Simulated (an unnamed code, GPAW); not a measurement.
## TaSi2N4 monolayer in an electric field

Wanted: the out-of-plane polarisability of TaSi2N4 monolayer.

Method: unnamed-code plane waves; layer without images along its normal, relaxation of atoms and in-plane cell; PAW set soft_1, in the first sound run; inputs show where later runs differ, in GPAW 26.7.0 and the unnamed code.

Report form: the programs' logs are mostly left out.

## Step 1: The starting structure

The cell holds 7 atoms: 4 N, 2 Si and 1 Ta. Cell: a = 2.920 Å, b = 2.920 Å, c = 23.328 Å, α = 90.0°, β = 90.0°, γ = 120.0°. Vacuum lies along c.

Coordinates:

```xyz
7
Lattice="2.9200 0.0000 0.0000 -1.4600 2.5288 0.0000 0.0000 0.0000 23.3276" Properties=species:S:1:pos:R:3
N     0.0000    0.0000    8.0000
Si    0.0000    1.6859    8.4694
N     0.0000    1.6859   10.2194
Ta    0.0000    0.0000   11.6638
N     0.0000    1.6859   13.1082
Si    0.0000    1.6859   14.8582
N     0.0000    0.0000   15.3276
```

## Step 2: Relaxation

Forces are removed first; all later runs use this geometry.

Input file input.yaml:

```yaml
crystal:
  lattice:
    - [2.92, 0.0, 0.0]
    - [-1.46, 2.5287941791, 0.0]
    - [0.0, 0.0, 23.3276474669]
  atoms:
    - { symbol: "N", position: [0.0, 0.0, 0.3429407106] }
    - { symbol: Si, position: [0.3333333333, 0.6666666667, 0.3630641406] }
    - { symbol: "N", position: [0.3333333333, 0.6666666667, 0.4380824211] }
    - { symbol: Ta, position: [0.0, 0.0, 0.5], spin: 1.0 }
    - { symbol: "N", position: [0.3333333333, 0.6666666667, 0.5619175789] }
    - { symbol: Si, position: [0.3333333333, 0.6666666667, 0.6369358594] }
    - { symbol: "N", position: [0.0, 0.0, 0.6570592894] }
  periodic: [true, true, false]
magnetization:
  spin_polarized: true
kpoints:
  mp_grid: { grid: [12, 12, 1] }
hamiltonian:
  xc: pbe
  pseudopotentials: { kind: paw, paw: { folder: soft_1 } }
scf:
  occupations: { method: fermi_dirac, width: 0.05 }
relax:
  f_tol: 0.01
  max_steps: 90
  cell: {}
```

Started as:

```sh
$ dft run input.yaml --threads 4 --pin off --max-ram 8192MiB --backend cpu --events-out ev --progress --plain --runs-dir out
```

Wall time 88 s (4 threads of Arm Neoverse V2, shared host); peak memory 0.69 GiB.

The steps of the relaxation:

```csv
step,energy less that of the first step (eV),largest force component (eV/Å),volume (Å³)
1,0.0000,3.3625,283.96
2,-0.7355,0.5243,288.54
3,-0.7597,0.2690,291.68
4,-0.7583,0.2870,291.55
5,-0.7639,0.0146,292.96
6,-0.7639,0.0057,292.86
7*,-0.7686,0.0059,292.86
8,-0.7686,0.0001,292.99
9*,-0.7686,0.0001,292.99
```

Relaxation steps marked * repeat the geometry before them on a plane-wave basis chosen anew for their cell, so energy and pressure can jump there. Relaxation step 4 was tried and not accepted.

The run keeps the 12 symmetry operations that it works with, so distortions that break them were not tested.

```csv
cell as run,before,after,change
a (Å),2.920,2.966,+1.6 %
b (Å),2.920,2.966,+1.6 %
```

The atoms that moved most (Å, along periodic axes as changes of fractional coordinates times the final cell, across vacuum about the mean position):

```
atom     dx     dy      dz  length
  N5  0.000  0.000  -0.185   0.185
  N3  0.000  0.000   0.185   0.185
 Si2  0.000  0.000   0.179   0.179
 Si6  0.000  0.000  -0.179   0.179
  N1  0.000  0.000   0.146   0.146
  N7  0.000  0.000  -0.146   0.146
```

This step gave:

```yaml
free_energy: -12747.5646 eV
smearing_term_ts: 0.01695 eV
magnetization: 0.7112 μB
absolute_magnetization: 0.7199 μB
site_moments: 0.007672, 0.002766, 0.01098, 0.2398, 0.01098, 0.002766, 0.007672 μB
symmetry_operations: 12
```

Site moment by atom:

| atom | site moment (μB) |
| --- | --- |
| N1 | 0.008 |
| Si2 | 0.003 |
| N3 | 0.011 |
| Ta4 | 0.240 |
| N5 | 0.011 |
| Si6 | 0.003 |
| N7 | 0.008 |

The relaxation lowered the energy of the cell by 0.769 eV.

## Step 3: The slab's potential

With the geometry fixed, the planar mean of the potential gives the vacuum level on each side.

This step: GPAW, PAW setups; slab in vacuum (GPAW 26.7.0).

The cell differs from the one that the last finished run ended in (c 38.455 → 23.036 Å).

Input file run.py:

```python
import json
import numpy as np
from ase import Atoms
from gpaw import GPAW, PW

slab = Atoms(
    ['N', 'Si', 'N', 'Ta', 'N', 'Si', 'N'],
    positions=[
        [0.00000, -0.00000, 8.00000],
        [0.00000, 1.71246, 8.50216],
        [0.00000, 1.71246, 10.25861],
        [0.00000, -0.00000, 11.51790],
        [0.00000, 1.71246, 12.77719],
        [0.00000, 1.71246, 14.53364],
        [0.00000, -0.00000, 15.03580]],
    cell=[[2.96606, 0.0, -0.0], [-1.48303, 2.56868, -0.0], [-0.0, -0.0, 23.0358]],
    pbc=[True, True, False],
    magmoms=[0.0, 0.0, 0.0, 1.0, 0.0, 0.0, 0.0])

slab.calc = GPAW(mode=PW(500), xc='PBE', kpts={'size': (12, 12, 1), 'gamma': True},
                 occupations={'name': 'fermi-dirac', 'width': 0.05}, nbands='200%',
                 convergence={'density': 1e-05}, maxiter=200,
                 poissonsolver={'dipolelayer': 'xy'},
                 symmetry={'tolerance': 1e-3}, txt='slab.txt')
result = {}
energy = slab.get_potential_energy()
fermi = slab.calc.get_fermi_level()
v = slab.calc.get_electrostatic_potential().mean((0, 1)) - fermi
n = slab.calc.get_pseudo_density().mean((0, 1))
L = slab.cell[2, 2]
z = np.arange(len(v)) * L / len(v)
low, high = slab.positions[:, 2].min(), slab.positions[:, 2].max()
below, above = np.interp([low - 5.8, high + 5.8], z, v)
slopes = [np.interp(x, z, np.gradient(v, z)) for x in (low - 5.8, high + 5.8)]
eps = np.array([[slab.calc.get_eigenvalues(k, s) for k in range(len(slab.calc.get_ibz_k_points()))]
                for s in range(slab.calc.get_number_of_spins())]) - fermi
top, bottom = eps[eps < 0].max(), eps[eps > 0].min()
dipole = slab.get_dipole_moment()[2]
print(f'energy {energy:.4f} eV, Fermi level {fermi:.4f} eV, dipole {dipole:.5f} e A')
print(f'potential 5.8 A off the faces, from the Fermi level: lower {below:.4f} eV, upper {above:.4f} eV')
print(f'slope of the potential there: lower {slopes[0]:.5f}, upper {slopes[1]:.5f} eV/A')
print(f'nearest levels on the mesh: {top:.4f} and {bottom:.4f} eV')
print('magnetic moment', round(slab.get_magnetic_moment(), 3))
result.update(energy=energy, fermi=fermi, dipole=dipole, below=below, above=above, slopes=slopes, edges=[top, bottom],
              z=z.tolist(), v=v.tolist(), n=n.tolist(), positions=slab.positions.tolist(),
              forces=slab.get_forces(apply_constraint=False).tolist(), moments=slab.get_magnetic_moments().tolist())
json.dump(result, open('result.json', 'w'))
```

Started as:

```sh
$ OMP_NUM_THREADS=1 OPENBLAS_NUM_THREADS=1 python run.py
```

This step gave:

```
dipole along the normal                    : -3.44e-5 e·Å
levels nearest the Fermi level on the mesh : -3.33e-4, 0.03020 eV from the Fermi level
upper work function                        : 5.266 eV
lower work function                        : 5.266 eV
site moments                               : 0.004294, 0.006799, 0.004544, 0.4505, 0.004544, 0.006799, 0.004294 μB
sum of the site moments                    : 0.4818 μB
```

The electrostatic potential energy of an electron (without an applied field's), less the Fermi level, planar mean oscillates, so the rows of the table below give means over windows of 1.06 Å about each position, cut where the curve ends. Its maxima inside the range that stand out by 2 % of the span (Å: eV): 9.6: 0.121, 10.7: -8.28, 12.4: -8.28, 13.4: 0.121. Its minima: 8.2: -23.0, 10.3: -12.6, 11.5: -27.1, 12.8: -12.6, 14.9: -23.0.

Table of electrostatic potential energy of an electron (without an applied field's), less the Fermi level, planar mean by z; means over each step:

| z (Å) | electrostatic potential energy of an electron (without an applied field's), less the Fermi level, planar mean (eV) |
| --- | --- |
| 0.53 | 5.27 |
| 1.59 | 5.27 |
| 2.65 | 5.27 |
| 3.71 | 5.26 |
| 4.77 | 5.26 |
| 5.83 | 5.21 |
| 6.89 | 3.63 |
| 7.95 | -15.5 |
| 9.01 | -9.09 |
| 10.07 | -6.48 |
| 11.13 | -18.1 |
| 12.19 | -13.9 |
| 13.25 | -4.00 |
| 14.31 | -14.6 |
| 15.37 | -9.27 |
| 16.43 | 4.62 |
| 17.49 | 5.24 |
| 18.55 | 5.26 |
| 19.61 | 5.27 |
| 20.67 | 5.27 |
| 21.73 | 5.27 |
| 22.79 | 5.27 |

The pseudo valence density, planar mean oscillates, so the rows of the table below give means over windows of 1 Å about each position, cut where the curve ends. Its maxima inside the range that stand out by 2 % of the span (Å: e/Å³): 8.1: 0.844, 10.4: 0.759, 11.5: 1.52, 12.7: 0.759, 15.0: 0.844. Its minima: 9.2: 0.239, 10.8: 0.664, 12.3: 0.664, 13.8: 0.239.

Table of pseudo valence density, planar mean by z; means over each step:

```
z (Å)  pseudo valence density, planar mean (e/Å³)
    4                                      1.1e-5
    5                                      2.1e-4
    6                                     0.00508
    7                                       0.133
    8                                       0.701
    9                                       0.315
   10                                       0.571
   11                                       0.939
   12                                       0.964
   13                                       0.588
   14                                       0.308
   15                                       0.701
   16                                       0.151
   17                                     0.00566
   18                                      2.3e-4
   19                                      1.2e-5
```

Site moment by atom:

```
atom  site moment (μB)
  N1             0.004
 Si2             0.007
  N3             0.005
 Ta4             0.451
  N5             0.005
 Si6             0.007
  N7             0.004
```

Force by atom:

| atom | x (eV/Å) | y (eV/Å) | z (eV/Å) | size |
| --- | --- | --- | --- | --- |
| N1 | 0.000 | 0.000 | -0.196 | 0.196 |
| Si2 | 0.000 | 0.000 | -0.014 | 0.014 |
| N3 | 0.000 | 0.000 | 0.115 | 0.115 |
| Ta4 | 0.000 | 0.000 | 0.000 | 0.000 |
| N5 | 0.000 | 0.000 | -0.115 | 0.115 |
| Si6 | 0.000 | 0.000 | 0.014 | 0.014 |
| N7 | 0.000 | 0.000 | 0.196 | 0.196 |

The potential is flat to 4.7e-4 eV/Å where it is read, so the vacuum is wide enough. The geometry is the other program's minimum; here the largest force on a free atom is 0.20 eV/Å.

## Step 4: Field on

A uniform field along the normal polarises the slab; the atoms stay fixed, so this is the electronic response alone.

run.py: that of step 3 with these lines changed.

```diff
@@ -4,2 +4,3 @@
 from gpaw import GPAW, PW
+from gpaw.external import ConstantElectricField
 
@@ -23,2 +24,3 @@
                  poissonsolver={'dipolelayer': 'xy'},
+                 external=ConstantElectricField(-0.2, [0, 0, 1]),
                  symmetry={'tolerance': 1e-3}, txt='slab.txt')
```

This step gave:

| Property | Result |
| --- | --- |
| dipole along the normal | -0.06709 e·Å |
| levels nearest the Fermi level on the mesh | -3.09e-4, 0.03017 eV from the Fermi level |
| site moments | 0.004550, 0.006776, 0.004844, 0.4504, 0.004262, 0.006806, 0.004070 μB |
| sum of the site moments | 0.4817 μB |
| potential below the slab, the applied field's own ramp left out | 4.471 eV from the Fermi level |
| potential above the slab, the applied field's own ramp left out | 6.065 eV from the Fermi level |

The electrostatic potential energy of an electron (without an applied field's), less the Fermi level, planar mean oscillates, so the rows of the table below give means over windows of 1.06 Å about each position, cut where the curve ends. Its maxima inside the range that stand out by 2 % of the span (Å: eV): 9.6: -0.232, 10.7: -8.44, 12.4: -8.12, 13.4: 0.474. Its minima: 8.2: -23.6, 10.3: -12.8, 11.5: -27.1, 12.8: -12.3, 14.9: -22.4.

Table of electrostatic potential energy of an electron (without an applied field's), less the Fermi level, planar mean by z; means over each step:

```csv
z (Å),"electrostatic potential energy of an electron (without an applied field's), less the Fermi level, planar mean (eV)"
0.53,4.61
1.59,4.47
2.65,4.47
3.71,4.47
4.77,4.47
5.83,4.42
6.89,2.88
7.95,-16.2
9.01,-9.53
10.07,-6.75
11.13,-18.2
12.19,-13.7
13.25,-3.68
14.31,-14.2
15.37,-8.60
16.43,5.39
17.49,6.04
18.55,6.06
19.61,6.06
20.67,6.06
21.73,6.07
22.79,5.94
```

Force by atom:

```csv
atom,x (eV/Å),y (eV/Å),z (eV/Å),size
N1,0.000,0.000,-0.125,0.125
Si2,0.000,0.000,-0.139,0.139
N3,-0.001,0.000,0.201,0.201
Ta4,0.000,0.000,-0.069,0.069
N5,-0.001,0.000,-0.028,0.028
Si6,0.000,0.000,-0.111,0.111
N7,0.000,0.000,0.269,0.269
```

The dipole is now -0.0671 e Å, against -3.4e-5 in the run without a field.

## Step 5: Field on

run.py: that of step 4 with these lines changed.

```diff
@@ -24,3 +24,3 @@
                  poissonsolver={'dipolelayer': 'xy'},
-                 external=ConstantElectricField(-0.2, [0, 0, 1]),
+                 external=ConstantElectricField(-0.1, [0, 0, 1]),
                  symmetry={'tolerance': 1e-3}, txt='slab.txt')
```

This step gave:

```
dipole along the normal                                         : -0.03354 e·Å
levels nearest the Fermi level on the mesh                      : -2.79e-4, 0.03016 eV from the Fermi level
site moments                                                    : 0.004419, 0.006786, 0.004691, 0.4505, 0.004401, 0.006801, 0.004178 μB
sum of the site moments                                         : 0.4818 μB
potential below the slab, the applied field's own ramp left out : 4.869 eV from the Fermi level
potential above the slab, the applied field's own ramp left out : 5.665 eV from the Fermi level
```

The electrostatic potential energy of an electron (without an applied field's), less the Fermi level, planar mean oscillates, so the rows of the table below give means over windows of 1.06 Å about each position, cut where the curve ends. Its maxima inside the range that stand out by 2 % of the span (Å: eV): 9.6: -0.0558, 10.7: -8.36, 12.4: -8.20, 13.4: 0.297. Its minima: 8.2: -23.3, 10.3: -12.7, 11.5: -27.1, 12.8: -12.4, 14.9: -22.7.

Table of electrostatic potential energy of an electron (without an applied field's), less the Fermi level, planar mean by z; means over each step:

| z (Å) | electrostatic potential energy of an electron (without an applied field's), less the Fermi level, planar mean (eV) |
| --- | --- |
| 0.53 | 4.94 |
| 1.59 | 4.87 |
| 2.65 | 4.87 |
| 3.71 | 4.87 |
| 4.77 | 4.86 |
| 5.83 | 4.81 |
| 6.89 | 3.26 |
| 7.95 | -15.8 |
| 9.01 | -9.31 |
| 10.07 | -6.62 |
| 11.13 | -18.2 |
| 12.19 | -13.8 |
| 13.25 | -3.84 |
| 14.31 | -14.4 |
| 15.37 | -8.94 |
| 16.43 | 5.01 |
| 17.49 | 5.64 |
| 18.55 | 5.66 |
| 19.61 | 5.66 |
| 20.67 | 5.67 |
| 21.73 | 5.67 |
| 22.79 | 5.60 |

Force by atom:

```csv
atom,x (eV/Å),y (eV/Å),z (eV/Å),size
N1,0.000,0.000,-0.160,0.160
Si2,0.000,0.000,-0.076,0.076
N3,-0.001,0.000,0.158,0.158
Ta4,0.000,0.000,-0.034,0.034
N5,-0.001,0.000,-0.071,0.071
Si6,0.000,0.000,-0.049,0.049
N7,0.000,0.000,0.232,0.232
```

The dipole is now -0.0335 e Å, against -3.4e-5 in the run without a field.

## Step 6: Field on

run.py: that of step 5 with these lines changed.

```diff
@@ -24,3 +24,3 @@
                  poissonsolver={'dipolelayer': 'xy'},
-                 external=ConstantElectricField(-0.1, [0, 0, 1]),
+                 external=ConstantElectricField(-0.05, [0, 0, 1]),
                  symmetry={'tolerance': 1e-3}, txt='slab.txt')
```

## Step 7: Field on

run.py: that of step 6 with these lines changed.

```diff
@@ -24,3 +24,3 @@
                  poissonsolver={'dipolelayer': 'xy'},
-                 external=ConstantElectricField(-0.05, [0, 0, 1]),
+                 external=ConstantElectricField(0.05, [0, 0, 1]),
                  symmetry={'tolerance': 1e-3}, txt='slab.txt')
```

The electrostatic potential energy of an electron (without an applied field's), less the Fermi level, planar mean oscillates, so the rows of the table below give means over windows of 1.06 Å about each position, cut where the curve ends. Its maxima inside the range that stand out by 2 % of the span (Å: eV): 9.6: 0.209, 10.7: -8.24, 12.4: -8.32, 13.4: 0.0324. Its minima: 8.2: -22.9, 10.3: -12.5, 11.5: -27.1, 12.8: -12.6, 14.9: -23.2.

Electrostatic potential energy of an electron (without an applied field's), less the Fermi level, planar mean against z; means over each step:

z (Å), electrostatic potential energy of an electron (without an applied field's), less the Fermi level, planar mean (eV) and a bar from the least value:
```
     0.53        5.4 ##############################
     1.59        5.5 ##############################
     2.65        5.5 ##############################
     3.71        5.5 ##############################
     4.77        5.5 ##############################
     5.83        5.4 ##############################
     6.89        3.8 ############################
     7.95      -15.4 ###
     9.01       -9.0 ############
    10.07       -6.4 ###############
    11.13      -18.1 
    12.19      -13.9 #####
    13.25       -4.1 ##################
    14.31      -14.8 ####
    15.37       -9.4 ###########
    16.43        4.4 #############################
    17.49        5.0 #############################
    18.55        5.1 #############################
    19.61        5.1 #############################
    20.67        5.1 #############################
    21.73        5.1 #############################
    22.79        5.1 ##############################
```

## Step 8: Field on

run.py: that of step 7 with these lines changed.

```diff
@@ -24,3 +24,3 @@
                  poissonsolver={'dipolelayer': 'xy'},
-                 external=ConstantElectricField(0.05, [0, 0, 1]),
+                 external=ConstantElectricField(0.1, [0, 0, 1]),
                  symmetry={'tolerance': 1e-3}, txt='slab.txt')
```

The dipole is now 0.0335 e Å, against -3.4e-5 in the run without a field.

## Step 9: In a field

run.py: that of step 8 with these lines changed.

```diff
@@ -24,3 +24,3 @@
                  poissonsolver={'dipolelayer': 'xy'},
-                 external=ConstantElectricField(0.1, [0, 0, 1]),
+                 external=ConstantElectricField(0.2, [0, 0, 1]),
                  symmetry={'tolerance': 1e-3}, txt='slab.txt')
```

The dipole is now 0.0671 e Å, against -3.4e-5 in the run without a field.

(Part 1 of 2 ends here.)

[Logs are printed without paths, hosts, clocks, repeated set-up lines and the standing remarks that a program may print on its own settings, such as how far it seeks lower states.]

[Hosts, paths, dates, database ids (printed as entryN), source tags and the programs' standing remarks are cut or masked in the printed files.]
